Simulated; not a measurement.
Entries from a set of simulations; values are calculated unless marked as measured.

```
! title: The F-GaN-H chair monolayer between two gates
! method: plane-wave DFT, PBE-D3(BJ), built-in PAW (and 1 further level or step)
! program: unnamed code
! settings of one run: cutoff 420 eV, 54×54×1 k-mesh, Fermi-Dirac occupations, smearing width 0.02585 eV, 1 layers, stack F-GaN-H chair monolayer, gates two, alike, added electrons 0, PAW set soft 2, distance from the layer to a gate 4.5 Å
! cost: 10 runs, 11 min in all on 4 threads of Arm Neoverse V1, shared host (the runs of this entry)
! notes: The program’s warnings: xc potential rough in thin density. Spin-orbit coupling is left out.
! gap with uncharged gates: 2.49 eV
! gate voltage at 15×10¹³ holes per cm²: -7.24 V
! Fermi level shift at 15×10¹³ holes per cm²: -1.51 eV
! gate voltage at 15×10¹³ electrons per cm²: +6.29 V
! Fermi level shift at 15×10¹³ electrons per cm²: +1.89 eV
! total capacitance near 11.5×10¹³ holes per cm²: 4.01 µF/cm²
! mean quantum capacitance near 11.5×10¹³ holes per cm²: 235 µF/cm²
CELL_PARAMETERS angstrom
3.24749 0.00000 0.00000
-1.62375 2.81241 0.00000
0.00000 0.00000 36.92853
ATOMIC_POSITIONS crystal
H 0.66667 0.33333 0.45358
N 0.66667 0.33333 0.48135
Ga 0.33333 0.66667 0.49949
F 0.33333 0.66667 0.54642
```

[Logs are printed without paths, hosts, clocks, repeated set-up lines and the standing remarks that a program may print on its own settings, such as how far it seeks lower states.]

[Hosts, paths, dates, database ids (printed as entryN), source tags and the programs' standing remarks are cut or masked in the printed files.]

[Maps of the electrostatic potential energy from the program leave out the sawtooth potential of an applied field or a dipole correction, so their vacuum need not be flat; planar profiles and work functions include it.]
